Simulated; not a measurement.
# Barriers and T(E) in SiC/GaN/Hf, part 4 of 5

Aim: where the metal's Fermi level sits in the semiconductor's gap in SiC/GaN/Hf, and what the stack passes. The semiconductor is SiC zinc blende(111), undoped, with its far face capped by hydrogen, and the metal is Hf hcp(0001), with GaN zinc blende(111) between them (whole bilayers). After relaxation the nearest pair at the metal is Hf–Ga at 3.11 Å, at a slant. The common net has a side of 3.097 Å, which strains the semiconductor by +0.0 %, the layer between by -3.7 % and the metal by -3.2 %, against typed lattice constants near PBE's. The first steps treat the bulk crystals alone.

PBE DFT, plane waves, PAW files (the session's first sound run).

So far, channels of the lower lead: step 5 (the contact's transmission, atomic planes in the barrier 4 …) 0.0278.

## (6) The contact's transmission, atomic planes in the barrier 6, gap between the electrodes 10.53 Å

Level of this step: PBE DFT, plane waves, PAW files; ballistic transmission by layer matching between semi-infinite leads.

System of this step: SiC/GaN/Hf. The cell holds 33 atoms: 7 C, 7 Si, 3 N, 3 Ga, 12 Hf and 1 H. Its edges and angles: a = 3.097 Å, b = 3.097 Å, c = 69.930 Å, α = 90.0°, β = 90.0°, γ = 120.0°. Regions: left electrode, 14 atoms (7 C and 7 Si); barrier, 6 atoms (3 N and 3 Ga); right electrode, 12 atoms (12 Hf). Vacuum lies along c.

A thicker layer between them.

input.yaml

```yaml
crystal:
  lattice:
    - [3.097, 0.0, 0.0]
    - [-1.5485, 2.6820806755, 0.0]
    - [0.0, 0.0, 69.9297234565]
  atoms:
    - { symbol: C, position: [0.66666667, 0.33333333, 0.1158305739] }
    - { symbol: Si, position: [0.0, 0.0, 0.1248697822] }
    - { symbol: C, position: [0.0, 0.0, 0.1519907688] }
    - { symbol: Si, position: [0.33333333, 0.66666667, 0.1610299771] }
    - { symbol: C, position: [0.33333333, 0.66666667, 0.1881509637] }
    - { symbol: Si, position: [0.66666667, 0.33333333, 0.197190172] }
    - { symbol: C, position: [0.66666667, 0.33333333, 0.2243111586] }
    - { symbol: Si, position: [0.0, 0.0, 0.2333503669] }
    - { symbol: C, position: [0.0, 0.0, 0.2604713536] }
    - { symbol: Si, position: [0.33333333, 0.66666667, 0.2695105618] }
    - { symbol: C, position: [0.33333333, 0.66666667, 0.2966315485] }
    - { symbol: Si, position: [0.66666667, 0.33333333, 0.3056707568] }
    - { symbol: C, position: [0.66666667, 0.33333333, 0.3329602109] }
    - { symbol: Si, position: [0.0, 0.0, 0.3415709818] }
    - { symbol: "N", position: [0.0, 0.0, 0.3670574186] }
    - { symbol: Ga, position: [0.33333333, 0.66666667, 0.3783084318] }
    - { symbol: "N", position: [0.33333333, 0.66666667, 0.4054346928] }
    - { symbol: Ga, position: [0.66666667, 0.33333333, 0.4165961565] }
    - { symbol: "N", position: [0.66666667, 0.33333333, 0.4438193604] }
    - { symbol: Ga, position: [0.0, 0.0, 0.4558145118] }
    - { symbol: Hf, position: [0.33333333, 0.66666667, 0.4921632208] }
    - { symbol: Hf, position: [0.66666667, 0.33333333, 0.5278345651] }
    - { symbol: Hf, position: [0.33333333, 0.66666667, 0.5653497588] }
    - { symbol: Hf, position: [0.66666667, 0.33333333, 0.6025219527] }
    - { symbol: Hf, position: [0.33333333, 0.66666667, 0.6396941466] }
    - { symbol: Hf, position: [0.66666667, 0.33333333, 0.6768663405] }
    - { symbol: Hf, position: [0.33333333, 0.66666667, 0.7140385345] }
    - { symbol: Hf, position: [0.66666667, 0.33333333, 0.7512107284] }
    - { symbol: Hf, position: [0.33333333, 0.66666667, 0.7883829223] }
    - { symbol: Hf, position: [0.66666667, 0.33333333, 0.8255551162] }
    - { symbol: Hf, position: [0.33333333, 0.66666667, 0.8627273101] }
    - { symbol: Hf, position: [0.66666667, 0.33333333, 0.899899504] }
    - { symbol: H, position: [0.66666667, 0.33333333, 0.100100496] }
kpoints:
  mp_grid: { grid: [12, 12, 1] }
scf:
  occupations: { method: fermi_dirac, width: 0.1 }
  max_iter: 150
hamiltonian:
  xc: pbe
efield:
  axis: 3
  dipole_correction: true
output:
  transmission:
    kmesh: [18, 18]
    e_range: [-2.5, 2.5]
    de: 0.05
    leads: [[5, 7], [26, 28]]
  dos: { projected: true, e_range: [-6, 5], de: 0.05 }
  write_potential: true
  write_density: true
  volumetric_format: npy
```

Started as:

```
> dft run input.yaml --threads 4 --pin off --max-ram 16384MiB --backend cpu --events-out ev --progress --plain --runs-dir out
```

Numbers of over 12 decimals in the logs are rounded to 6 here.

The program printed:

```text
[...]
Crystal: 33 atoms, lattice volume = 580.865 Å³
Basis set: ecut = 420 eV, 11297 PW (Γ)
Bands: 254, of which v1, the nominal top of the filled ones, is band 212 counted from 1 (211 counted from 0)
Symmetry: 6 space group operations
[...]
k-points: 19 of 144 (time reversal used)
[...]
SCF iter   1: F=—  HF=-207385.628203 eV  |F-HF|=—  |Δ(HF+E_count)|=         —  Δρ=1.27e-2  dr2=2.88e2  ethr=1.77e-3  p=-0.026 e·Å  D=-8.11e-3 V/Å  ΔV_dip=0.57 eV  dr2_dipole=1.71e2  V_vac-E_F(+/−)=4.55/4.07 eV  ⟨swp⟩=6.2  Hψ=18757  notcnv=0  defer=197
[...]
SCF iter  16: F=-207384.690881 eV  HF=-207384.690882 eV  |F-HF|=5.61e-8  |Δ(HF+E_count)|=  1.75e-10  Δρ=1.86e-6  dr2=6.37e-8  ethr=2.36e-11  p=-0.076 e·Å  D=-2.36e-2 V/Å  ΔV_dip=1.65 eV  dr2_dipole=2.41e-8  V_vac-E_F(+/−)=4.30/2.75 eV  ⟨swp⟩=15.9  Hψ=21286  notcnv=0
[...]
SCF 1 converged in 16 iterations: F = -207384.690881 eV  dr2 = 6.37e-8
[...]
transmission: 217 of 2146 steps passed
transmission: 433 of 2146 steps passed
[...]
transmission: 2146 of 2146 steps passed
[...]
SCF converged after 16 iterations
Free energy (F): -207384.690881 eV
[...]
Internal energy: -207384.281007 eV  (E = F + TS)
E sigma→0 (E₀):  -207384.485944 eV
Entropy (-TS):   -0.409874 eV (-12.420 meV/atom)
Fermi energy:    12.746317 eV
Dipole field:    D = -0.023446 V/Å  (p = -0.075262 e·Å, saw-weighted, corrected)
Work function:   Φ+ = 4.2996 eV (in doubt: plateau slope 6.3e-1 eV/Å)   Φ− = 2.7572 eV
[...]
--- Band table (eV; the first three rows and the last of 19) ---
  k-point 0: bands = [... 208 lower, 13.2122, 13.4231, 13.5741, 13.6552, 13.8866, 13.9904, 13.9904, 13.9992, ... 38 higher]
  k-point 1: bands = [... 208 lower, 13.2096, 13.3741, 13.4180, 13.4328, 13.7155, 13.7469, 13.8112, 13.8555, ... 38 higher]
  k-point 2: bands = [... 208 lower, 12.8732, 12.9064, 12.9692, 13.0805, 13.2024, 13.2596, 13.3979, 13.5600, ... 38 higher]
  k-point 18: bands = [... 208 lower, 11.4948, 11.5816, 11.8233, 12.6603, 12.6631, 12.7039, 12.7101, 12.7706, ... 38 higher]
--- Transmission ---
  basis      : 73 plane waves across, 58 finite elements along
  points     : 37, standing for a mesh of 18 x 18
[...]
channels       : 2.777778e-2 a spin
[...]
slowest decay  : 0.0647 /Å at (0.4444, 0.0556)
[...]
channels       : 6.296296e-1 a spin
[...]
slowest decay  : 0.0570 /Å at (0.2222, 0.0000)
  junction   : crystal 0 to crystal 1, 16.95 to 47.93 Å
    transmission   : 0.000000e0 a spin
[...]
```

The job ended after 5.7 min (4 threads of Arm Neoverse V2, shared host; peak memory 5 GiB; 22 min of CPU time).

This step gave:

```
free energy                      : -207384.6909 eV
potential step in the lower lead : 124.7 meV
potential step in the upper lead : 32.9 meV
```

One spin. Table of transmission, zone mean by energy, zero at the Fermi level:

| energy (eV) | transmission, zone mean |
| --- | --- |
| -2.400 | 0.0141 |
| -2.200 | 0.00106 |
| -2.000 | 2.2e-4 |
| -1.800 | 0 |
| -1.600 | 0 |
| -1.400 | 0 |
| -1.200 | 0 |
| -1.000 | 0 |
| -0.800 | 0 |
| -0.600 | 0 |
| -0.400 | 0 |
| -0.200 | 0 |
| 0.000 | 0 |
| 0.200 | 0 |
| 0.400 | 0 |
| 0.600 | 0.00367 |
| 0.800 | 0.0534 |
| 1.000 | 0.0404 |
| 1.200 | 0.0291 |
| 1.350 | 0.106 |
| 1.400 | 0.102 |
| 1.600 | 0.105 |
| 1.800 | 0.0838 |
| 2.000 | 0.0698 |
| 2.050 | 0.0855 |
| 2.200 | 0.0529 |
| 2.350 | 0.0600 |
| 2.400 | 0.0551 |

One spin. Open channels, zone mean against energy, zero at the Fermi level:

| energy (eV) | lower lead | upper lead |
| --- | --- | --- |
| -2.400 | 0.769 | 0.593 |
| -2.200 | 0.620 | 0.639 |
| -2.000 | 0.435 | 0.552 |
| -1.800 | 0.287 | 0.552 |
| -1.600 | 0.0648 | 0.528 |
| -1.400 | 0 | 0.719 |
| -1.200 | 0 | 1.12 |
| -1.000 | 0 | 1.25 |
| -0.800 | 0 | 1.19 |
| -0.600 | 0 | 1.01 |
| -0.400 | 0 | 0.426 |
| -0.200 | 0 | 0.451 |
| 0.000 | 0.0278 | 0.630 |
| 0.200 | 0.0648 | 1.06 |
| 0.400 | 0.120 | 1.26 |
| 0.600 | 0.176 | 1.26 |
| 0.800 | 0.213 | 1.12 |
| 1.000 | 0.306 | 1.06 |
| 1.200 | 0.343 | 0.75 |
| 1.400 | 0.361 | 0.765 |
| 1.600 | 0.472 | 0.886 |
| 1.800 | 0.565 | 0.923 |
| 2.000 | 0.602 | 0.948 |
| 2.200 | 0.639 | 1.16 |
| 2.400 | 0.843 | 1.16 |

Projected DOS an atom over height of the atomic layer and energy from the Fermi level. Layers: H C Si C Si C Si C Si C Si C Si C Si N Ga N Ga N Ga Hf Hf Hf Hf Hf Hf Hf Hf Hf Hf Hf Hf; projections on atoms miss part of the total, and the computed bands can run out at the top of the range; a column is the mean of 3 neighbouring layers, the last of those left over.

Values in states/eV, 22 rows by 11 columns, each cell a mean:
```
0.17 0.14 0.13 0.12 0.13 0.20 0.21 0.48 0.49 0.47 0.53
0.20 0.20 0.26 0.24 0.28 0.22 0.29 0.67 0.66 0.67 0.64
0.27 0.30 0.30 0.27 0.34 0.31 0.31 0.62 0.57 0.58 0.83
0.24 0.30 0.43 0.31 0.38 0.37 0.20 0.69 0.66 0.66 0.86
0.16 0.12 0.15 0.19 0.30 0.34 0.14 0.64 0.64 0.64 0.85
0.12 0.15 0.17 0.15 0.18 0.24 0.10 0.85 0.86 0.85 1.01
0.05 0.11 0.11 0.14 0.19 0.16 0.18 1.28 1.03 1.02 0.97
0.02 0.07 0.08 0.08 0.11 0.09 0.15 1.05 1.12 1.14 1.01
0.01 0.05 0.06 0.06 0.10 0.04 0.09 1.55 1.49 1.46 1.56
0.00 0.01 0.02 0.04 0.06 0.02 0.04 1.19 1.36 1.38 1.41
0.00 0.00 0.00 0.01 0.01 0.00 0.02 0.59 0.59 0.60 1.08
0.00 0.00 0.00 0.00 0.00 0.01 0.12 1.40 1.43 1.41 1.29
0.01 0.01 0.00 0.00 0.00 0.04 0.30 1.04 1.12 1.12 1.24
0.13 0.14 0.08 0.06 0.01 0.05 0.46 0.88 0.74 0.75 0.63
0.22 0.39 0.27 0.30 0.06 0.17 0.39 0.81 0.89 0.89 0.81
0.32 0.63 0.41 0.50 0.20 0.33 0.43 0.81 0.76 0.74 0.78
0.33 0.60 0.40 0.62 0.32 0.47 0.35 0.69 0.70 0.70 0.67
0.32 0.65 0.48 0.64 0.46 0.70 0.48 0.51 0.59 0.59 0.47
0.33 0.60 0.48 0.57 0.43 0.73 0.46 0.24 0.25 0.24 0.23
0.29 0.60 0.47 0.60 0.48 0.61 0.35 0.22 0.25 0.26 0.22
0.35 0.45 0.34 0.49 0.42 0.72 0.32 0.11 0.11 0.11 0.12
0.37 0.32 0.33 0.42 0.38 0.45 0.19 0.14 0.14 0.14 0.14
```
Columns: height of the atomic layer (Å) from 7.94 to 60.3 (not evenly spaced); rows upwards: energy from the Fermi level (eV) from -6 to 5.

The semiconductor's channels close between -1.55 and -0.15 eV. In the worse lead the potential repeats within 125 meV, which the program flags as too much for a lead, so a field runs through the lead, as a polar stacking gives, or the lead is short. At one or more of this run's solves the program warned of density in the dipole ramp over its bound, where dipole, forces and levels can be off.

## (7) The contact's transmission, atomic planes in the barrier 8, gap between the electrodes 13.22 Å

System of this step: SiC/GaN/Hf. The cell holds 35 atoms: 7 C, 7 Si, 4 N, 4 Ga, 12 Hf and 1 H. Cell: a = 3.097 Å, b = 3.097 Å, c = 72.614 Å, α = 90.0°, β = 90.0°, γ = 120.0°. Regions: left electrode, 14 atoms (7 C and 7 Si); barrier, 8 atoms (4 N and 4 Ga); right electrode, 12 atoms (12 Hf). Vacuum lies along c.

A thicker layer between them.

input.yaml

```yaml
crystal:
  lattice:
    - [3.097, 0.0, 0.0]
    - [-1.5485, 2.6820806755, 0.0]
    - [0.0, 0.0, 72.6139526466]
  atoms:
    - { symbol: C, position: [0.66666667, 0.33333333, 0.1115488099] }
    - { symbol: Si, position: [0.0, 0.0, 0.1202538771] }
    - { symbol: C, position: [0.0, 0.0, 0.1463723161] }
    - { symbol: Si, position: [0.33333333, 0.66666667, 0.1550773833] }
    - { symbol: C, position: [0.33333333, 0.66666667, 0.1811958223] }
    - { symbol: Si, position: [0.66666667, 0.33333333, 0.1899008895] }
    - { symbol: C, position: [0.66666667, 0.33333333, 0.2160193285] }
    - { symbol: Si, position: [0.0, 0.0, 0.2247243957] }
    - { symbol: C, position: [0.0, 0.0, 0.2508428347] }
    - { symbol: Si, position: [0.33333333, 0.66666667, 0.2595479019] }
    - { symbol: C, position: [0.33333333, 0.66666667, 0.2856663409] }
    - { symbol: Si, position: [0.66666667, 0.33333333, 0.2943714081] }
    - { symbol: C, position: [0.66666667, 0.33333333, 0.3206520871] }
    - { symbol: Si, position: [0.0, 0.0, 0.3289445544] }
    - { symbol: "N", position: [0.0, 0.0, 0.3534888659] }
    - { symbol: Ga, position: [0.33333333, 0.66666667, 0.3643239771] }
    - { symbol: "N", position: [0.33333333, 0.66666667, 0.3904474955] }
    - { symbol: Ga, position: [0.66666667, 0.33333333, 0.4011963673] }
    - { symbol: "N", position: [0.66666667, 0.33333333, 0.4274132451] }
    - { symbol: Ga, position: [0.0, 0.0, 0.4381621169] }
    - { symbol: "N", position: [0.0, 0.0, 0.4643789947] }
    - { symbol: Ga, position: [0.33333333, 0.66666667, 0.4759307363] }
    - { symbol: Hf, position: [0.66666667, 0.33333333, 0.510935788] }
    - { symbol: Hf, position: [0.0, 0.0, 0.5452885143] }
    - { symbol: Hf, position: [0.66666667, 0.33333333, 0.5814169308] }
    - { symbol: Hf, position: [0.0, 0.0, 0.6172150267] }
    - { symbol: Hf, position: [0.66666667, 0.33333333, 0.6530131226] }
    - { symbol: Hf, position: [0.0, 0.0, 0.6888112185] }
    - { symbol: Hf, position: [0.66666667, 0.33333333, 0.7246093144] }
    - { symbol: Hf, position: [0.0, 0.0, 0.7604074103] }
    - { symbol: Hf, position: [0.66666667, 0.33333333, 0.7962055062] }
    - { symbol: Hf, position: [0.0, 0.0, 0.8320036021] }
    - { symbol: Hf, position: [0.66666667, 0.33333333, 0.867801698] }
    - { symbol: Hf, position: [0.0, 0.0, 0.9035997939] }
    - { symbol: H, position: [0.66666667, 0.33333333, 0.0964002061] }
kpoints:
  mp_grid: { grid: [12, 12, 1] }
scf:
  occupations: { method: fermi_dirac, width: 0.1 }
  max_iter: 150
hamiltonian:
  xc: pbe
efield:
  axis: 3
  dipole_correction: true
output:
  transmission:
    kmesh: [18, 18]
    e_range: [-2.5, 2.5]
    de: 0.05
    leads: [[5, 7], [28, 30]]
  dos: { projected: true, e_range: [-6, 5], de: 0.05 }
  write_potential: true
  write_density: true
  volumetric_format: npy
```

The program printed:

```text
[...]
Crystal: 35 atoms, lattice volume = 603.161 Å³
Basis set: ecut = 420 eV, 11727 PW (Γ)
Bands: 265, of which v1, the nominal top of the filled ones, is band 221 counted from 1 (220 counted from 0)
Symmetry: 6 space group operations
[...]
k-points: 19 of 144 (time reversal used)
[...]
points     : 37, standing for a mesh of 18 x 18
[...]
channels       : 2.777778e-2 a spin
[...]
slowest decay  : 0.0639 /Å at (0.4444, 0.0556)
[...]
channels       : 6.296296e-1 a spin
[...]
slowest decay  : 0.0568 /Å at (0.2222, 0.0000)
  junction   : crystal 0 to crystal 1, 16.95 to 49.42 Å
    transmission   : 0.000000e0 a spin
[...]
[key lines of the parts left out:]
SCF converged after 20 iterations
Free energy (F): -211552.448502 eV
Fermi energy:    12.726828 eV
Dipole field:    D = -0.022687 V/Å  (p = -0.075622 e·Å, saw-weighted, corrected)
Work function:   Φ+ = 4.2102 eV (in doubt: plateau slope 1.1e0 eV/Å)   Φ− = 2.7488 eV (in doubt: plateau slope 1.3e-2 eV/Å)
```

Elapsed: 7.2 min, on 4 threads; peak memory 5.3 GiB.

One spin. The transmission, zone mean by energy, zero at the Fermi level:

| energy (eV) | transmission, zone mean |
| --- | --- |
| -2.400 | 0.00197 |
| -2.200 | 3.7e-4 |
| -2.000 | 5.6e-5 |
| -1.800 | 0 |
| -1.600 | 0 |
| -1.400 | 0 |
| -1.200 | 0 |
| -1.000 | 0 |
| -0.800 | 0 |
| -0.600 | 0 |
| -0.400 | 0 |
| -0.200 | 0 |
| 0.000 | 0 |
| 0.200 | 0 |
| 0.400 | 0 |
| 0.600 | 6.2e-4 |
| 0.800 | 0.0103 |
| 1.000 | 0.0143 |
| 1.200 | 0.0169 |
| 1.400 | 0.0833 |
| 1.450 | 0.0847 |
| 1.600 | 0.0614 |
| 1.800 | 0.0477 |
| 2.000 | 0.0545 |
| 2.150 | 0.0642 |
| 2.200 | 0.0631 |
| 2.400 | 0.0573 |

The semiconductor's channels close between -1.55 and -0.15 eV. In the worse lead the potential repeats within 130 meV, which the program flags as too much for a lead, so a field runs through the lead, as a polar stacking gives, or the lead is short. At one or more of this run's solves the program warned of density in the dipole ramp over its bound, where dipole, forces and levels can be off.

## (8) Side by side

Times are for 4 threads of Arm Neoverse V2, shared host. The runs compared:

| no. | gap between the electrodes (Å) | potential step in the lower lead (meV) | time | memory (GiB) |
| --- | --- | --- | --- | --- |
| 1 | 7.85 | 100.6 | 5.7 min | 4.6 |
| 2 | 10.53 | 124.7 | 5.7 min | 5.0 |
| 3 | 13.22 | 130.5 | 7.2 min | 5.3 |

The runs together. Table of transmission, zone mean by energy, zero at the Fermi level:

| energy (eV) | 7.85 | 10.53 | 13.22 |
| --- | --- | --- | --- |
| -2.50 | 0.0407 | 0.00814 | 0.00284 |
| -2.35 | 0.0257 | 0.00510 | 0.00127 |
| -2.30 | 0.0424 | 0.00259 | 0.00253 |
| -2.25 | 0.0111 | 0.00161 | 8.0e-4 |
| -2.10 | 0.00308 | 5.2e-4 | 1.4e-4 |
| -1.95 | 4.8e-4 | 5.1e-5 | 1.1e-5 |
| -1.80 | 0 | 0 | 0 |
| -1.70 | 0 | 0 | 0 |
| -1.55 | 0 | 0 | 0 |
| -1.40 | 0 | 0 | 0 |
| -1.30 | 0 | 0 | 0 |
| -1.15 | 0 | 0 | 0 |
| -1.00 | 0 | 0 | 0 |
| -0.90 | 0 | 0 | 0 |
| -0.75 | 0 | 0 | 0 |
| -0.60 | 0 | 0 | 0 |
| -0.45 | 0 | 0 | 0 |
| -0.35 | 0 | 0 | 0 |
| -0.20 | 0 | 0 | 0 |
| -0.05 | 0 | 0 | 0 |
| 0.00 | 0 | 0 | 0 |
| 0.05 | 0 | 0 | 0 |
| 0.20 | 0 | 0 | 0 |
| 0.35 | 0 | 0 | 0 |
| 0.45 | 0 | 4.7e-4 | 8.2e-5 |
| 0.60 | 0.0299 | 0.00367 | 6.2e-4 |
| 0.75 | 0.0411 | 0.0107 | 0.00258 |
| 0.90 | 0.0966 | 0.0425 | 0.0117 |
| 1.00 | 0.126 | 0.0404 | 0.0143 |
| 1.15 | 0.0636 | 0.0306 | 0.0165 |
| 1.30 | 0.0660 | 0.0433 | 0.0247 |
| 1.40 | 0.151 | 0.102 | 0.0833 |
| 1.55 | 0.155 | 0.0786 | 0.0567 |
| 1.65 | 0.181 | 0.0900 | 0.0505 |
| 1.70 | 0.156 | 0.0773 | 0.0428 |
| 1.80 | 0.158 | 0.0838 | 0.0477 |
| 1.85 | 0.189 | 0.0837 | 0.0483 |
| 1.95 | 0.160 | 0.0735 | 0.0522 |
| 2.10 | 0.138 | 0.0781 | 0.0627 |
| 2.25 | 0.0864 | 0.0480 | 0.0612 |
| 2.35 | 0.0735 | 0.0600 | 0.0599 |
| 2.50 | 0.0657 | 0.0498 | 0.0512 |

(Continued in part 5 of 5.)

[Logs are printed without paths, hosts, clocks, repeated set-up lines and the standing remarks that a program may print on its own settings, such as how far it seeks lower states.]

[Hosts, paths, dates, database ids (printed as entryN), source tags and the programs' standing remarks are cut or masked in the printed files.]
